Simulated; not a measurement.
```json
{"subject": "Al2V in the AlB2 type: lattice stability ahead of a resistivity run", "lattice_ang": [[4.3368, 0.0, -0.0], [-2.1684, 3.7558, 0.0], [-0.0, 0.0, 2.6507]], "atoms": [["V", 1.0, 1.0, 1.0], ["Al", 0.3333, 0.6667, 0.5], ["Al", 0.6667, 0.3333, 0.5]], "method": "DFT PBEsol, scalar-relativistic, plane waves, PAW; PAW set soft_1", "program": "unnamed code", "settings_of_one_run": "cutoff 420 eV, 6×6×9 k-mesh, Methfessel-Paxton occupations, smearing width 0.2 eV, 3×3×3 q-mesh, PAW set soft 1", "cost": "7 runs, 2.3 min in all on 4 threads of Arm Neoverse V2, shared host (the runs of this entry)", "notes": "The structure was built from a prototype and need not be the compound’s stable phase. This run has no spin polarisation, although V can carry a moment. The program’s warnings: eigensolver not converged and vibrations at or below zero. The structure is a hand-built model. The structure was built by hand as an ordered model, and its stability against other phases was not tested.", "results": {"phonon_run_of_the_rows_without_a_label_of_their_own": "PBEsol, q 3×3×3, k 6×6×9", "softest_mode_on_the_q_mesh": "-39.3 cm⁻¹ at q = (0, 0, 0)", "highest_frequency_solved_or_plainly_interpolated": "442 cm⁻¹"}}
```

[Logs are printed without paths, hosts, clocks, repeated set-up lines and the standing remarks that a program may print on its own settings, such as how far it seeks lower states.]

[Hosts, paths, dates, database ids (printed as entryN), source tags and the programs' standing remarks are cut or masked in the printed files.]
